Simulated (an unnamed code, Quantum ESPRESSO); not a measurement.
# alpha-In2Te3 ferroelectric layer, 1 layer: simulated STM images, part 5 of 5

What would a tunnelling microscope show on alpha-In2Te3 ferroelectric layer, 1 layer at either bias?

Quantum ESPRESSO 7.5; plane-wave DFT, PBE, GBRV ultrasoft pseudopotentials; geometry and cross-check by the unnamed code with PAW datasets.

So far. Step 2 (Relaxation with the unnamed code): The relaxation lowers the energy by 28 meV an atom. Step 4 (Electrostatic potential): The vacuum slopes by 61 meV/Å, alike on both sides: the field of the images of an uncorrected polar slab, so these levels are no clean work functions.

### 12. Ground state, with electron_maxstep = 8

Another try, with an input changed as a hurried user might.

Contents of scf.bad.in:

```
&control
  prefix = 'scf.bad'
  outdir = './out'
  pseudo_dir = './pseudo'
  calculation = 'scf'
  tprnfor = .true.
/
&system
  ibrav = 0
  nat = 5
  ntyp = 2
  ecutwfc = 40
  ecutrho = 200
  occupations = 'smearing'
  smearing = 'gaussian'
  degauss = 0.01
/
&electrons
  conv_thr = 1e-07
  mixing_beta = 0.4
  electron_maxstep = 8
  mixing_mode = 'local-TF'
/
ATOMIC_SPECIES
  Te  127.6000  te_pbe_v1.uspp.F.UPF
  In  114.8180  in_pbe_v1.4.uspp.F.UPF
CELL_PARAMETERS angstrom
  4.40000000002798 0.00000000000000 0.00000000000000
  -2.20000000001399 3.81051177667577 0.00000000000000
  0.00000000000000 0.00000000000000 23.35238471210000
ATOMIC_POSITIONS crystal
  Te  -0.000000000000 -0.000000000000 0.345584891041
  In  0.333333333333 0.666666666667 0.403871888599
  Te  0.333333333333 0.666666666667 0.522100289988
  In  0.666666666667 0.333333333333 0.598893345658
  Te  -0.000000000000 -0.000000000000 0.661813409514
K_POINTS automatic
  6 6 1 0 0 0
```

Launch:

```console
OMP_NUM_THREADS=1 mpirun -n 4 pw.x -nk 2 -in scf.bad.in > scf.bad.out
```

The program printed:

```text
[banner, memory and clock lines left out]
Program PWSCF v.7.5 starts

          URL

     Message from routine setup:
     using ibrav=0 with symmetry is DISCOURAGED, use correct ibrav instead

     bravais-lattice index     =            0
     lattice parameter (alat)  =       8.3148  a.u.
     unit-cell volume          =    2642.1886 (a.u.)^3
     number of atoms/cell      =            5
     number of atomic types    =            2
     number of electrons       =        44.00
     number of Kohn-Sham states=           26
     kinetic-energy cutoff     =      40.0000  Ry
     charge density cutoff     =     200.0000  Ry
     scf convergence threshold =      1.0E-07
     mixing beta               =       0.4000
     number of iterations used =            8  local-TF  mixing
     Exchange-correlation=  SLA  PW   PBX  PBC
                           (   1   4   3   4   0   0   0)

     celldm(1)=   8.314795  celldm(2)=   0.000000  celldm(3)=   0.000000
     celldm(4)=   0.000000  celldm(5)=   0.000000  celldm(6)=   0.000000

     crystal axes: (cart. coord. in units of alat)
               a(1) = (   1.000000   0.000000   0.000000 )
               a(2) = (  -0.500000   0.866025   0.000000 )
               a(3) = (   0.000000   0.000000   5.307360 )

     reciprocal axes: (cart. coord. in units 2 pi/alat)
               b(1) = (  1.000000  0.577350 -0.000000 )
               b(2) = (  0.000000  1.154701  0.000000 )
               b(3) = (  0.000000 -0.000000  0.188418 )

     PseudoPot. # 1 for Te read from file:
     ./pseudo/te_pbe_v1.uspp.F.UPF
     Pseudo is Ultrasoft + core correction, Zval =  6.0
     Generated by new atomic code, or converted to UPF format
     Using radial grid of  891 points,  5 beta functions with:
                l(1) =   0
                l(2) =   0
                l(3) =   1
                l(4) =   1
                l(5) =   2
     Q(r) pseudized with  6 coefficients,  rinner =    1.800   1.800   1.800
                                                       1.800   1.800

     PseudoPot. # 2 for In read from file:
     ./pseudo/in_pbe_v1.4.uspp.F.UPF
     Pseudo is Ultrasoft + core correction, Zval = 13.0
     Generated by new atomic code, or converted to UPF format
     Using radial grid of  889 points,  6 beta functions with:
                l(1) =   0
                l(2) =   0
                l(3) =   1
                l(4) =   1
                l(5) =   2
                l(6) =   2
     Q(r) pseudized with  6 coefficients,  rinner =    1.400   1.400   1.400
                                                       1.400   1.400

     atomic species   valence    mass     pseudopotential
     Te                6.00   127.60000     Te( 1.00)
     In               13.00   114.81800     In( 1.00)

      6 Sym. Ops. (no inversion) found

   Cartesian axes

[...]
k(    4) = (   0.0000000  -0.5773503   0.0000000), wk =   0.1666667
        k(    5) = (   0.1666667   0.2886751   0.0000000), wk =   0.3333333
        k(    6) = (   0.1666667   0.4811252   0.0000000), wk =   0.6666667
        k(    7) = (   0.3333333   0.5773503   0.0000000), wk =   0.1111111

     Dense  grid:   126361 G-vectors     FFT dimensions: (  40,  40, 200)

     Smooth grid:    90297 G-vectors     FFT dimensions: (  36,  36, 180)

     Initial potential from superposition of free atoms

     starting charge      40.9993, renormalised to      44.0000

     negative rho (up, down):  3.293E-04 0.000E+00
     Starting wfcs are   30 randomized atomic wfcs

     Self-consistent Calculation

     iteration #  1     ecut=    40.00 Ry     beta= 0.40
     Davidson diagonalization with overlap
     ethr =  1.00E-02,  avg # of iterations =  3.0

     negative rho (up, down):  3.348E-06 0.000E+00

     total energy              =    -346.94672560 Ry
     estimated scf accuracy    <       3.01548528 Ry

     iteration #  2     ecut=    40.00 Ry     beta= 0.40
     Davidson diagonalization with overlap
     ethr =  6.85E-03,  avg # of iterations =  1.0

     negative rho (up, down):  5.552E-06 0.000E+00

     total energy              =    -346.32460179 Ry
     estimated scf accuracy    <       1.40446938 Ry

     iteration #  3     ecut=    40.00 Ry     beta= 0.40
     Davidson diagonalization with overlap
     ethr =  3.19E-03,  avg # of iterations =  2.0

     negative rho (up, down):  3.399E-06 0.000E+00

     total energy              =    -346.53290343 Ry
     estimated scf accuracy    <       0.14190558 Ry

     iteration #  4     ecut=    40.00 Ry     beta= 0.40
     Davidson diagonalization with overlap
     ethr =  3.23E-04,  avg # of iterations =  2.1

     negative rho (up, down):  1.647E-06 0.000E+00

     total energy              =    -346.54397371 Ry
     estimated scf accuracy    <       0.02690381 Ry

     iteration #  5     ecut=    40.00 Ry     beta= 0.40
     Davidson diagonalization with overlap
     ethr =  6.11E-05,  avg # of iterations =  5.9

     negative rho (up, down):  3.736E-07 0.000E+00

     total energy              =    -346.54616912 Ry
     estimated scf accuracy    <       0.00764969 Ry

     iteration #  6     ecut=    40.00 Ry     beta= 0.40
     Davidson diagonalization with overlap
     ethr =  1.74E-05,  avg # of iterations =  2.3

     negative rho (up, down):  2.310E-07 0.000E+00

     total energy              =    -346.54697505 Ry
     estimated scf accuracy    <       0.00269792 Ry

     iteration #  7     ecut=    40.00 Ry     beta= 0.40
     Davidson diagonalization with overlap
     ethr =  6.13E-06,  avg # of iterations =  3.6

     negative rho (up, down):  6.726E-08 0.000E+00

     total energy              =    -346.54685527 Ry
     estimated scf accuracy    <       0.00121962 Ry

     iteration #  8     ecut=    40.00 Ry     beta= 0.40
     Davidson diagonalization with overlap
     ethr =  2.77E-06,  avg # of iterations =  5.4

     negative rho (up, down):  1.015E-06 0.000E+00

     total energy              =    -346.54692776 Ry
     estimated scf accuracy    <       0.00045775 Ry

     End of self-consistent calculation

     convergence NOT achieved after   8 iterations: stopping

     XML data file, charge density

```

Hardware: 4 MPI ranks of Arm Neoverse V2, shared host.

The run ended without convergence. The estimated SCF accuracy went from 3.02 Ry in the first cycle kept to 0.000458 Ry at best and 0.000458 Ry in the last. The change made on purpose: too few SCF iterations.

More iterations help only where the error still falls; otherwise the mixing, the start or the set-up has to change.

### 13. What came out

```
corrugation, -1 to 0 eV, current set at 2.5 Å  : 1.11 Å
corrugation, -1 to 0 eV, current set at 3.5 Å  : 0.64 Å
corrugation, 0 to 1 eV, current set at 2.5 Å   : 0.87 Å
corrugation, 0 to 1 eV, current set at 3.5 Å   : 0.47 Å
corrugation, 0 to 2.2 eV, current set at 2.5 Å : 0.67 Å
corrugation, 0 to 2.2 eV, current set at 3.5 Å : 0.35 Å
```

**Reading.** The largest range of heights, 1.11 Å, belongs to the window -1 to 0 eV. For filled states (-1 to 0 eV) the brightest point lies 0.0 Å, in the plane, from a top Te atom, and the map's contrast (largest over least) is 11. For empty states (0 to 1 eV) the brightest point lies 0.0 Å, in the plane, from a top Te atom, and the map's contrast (largest over least) is 5.5. Corrugations from the two codes differ by at most 0.04 Å. The images are Tersoff-Hamann maps for an s-wave tip at heights below those of a real microscope, with no tip-induced band bending. Spin-orbit coupling is left out; depending on the atoms that carry the levels of interest, it can split and shift them by tens to hundreds of meV.

[Logs are printed without paths, hosts, clocks, repeated set-up lines and the standing remarks that a program may print on its own settings, such as how far it seeks lower states.]

[Hosts, paths, dates, database ids (printed as entryN), source tags and the programs' standing remarks are cut or masked in the printed files.]

[Maps of the electrostatic potential energy from the unnamed code leave out the sawtooth potential of an applied field or a dipole correction, so their vacuum need not be flat; planar profiles and work functions include it.]
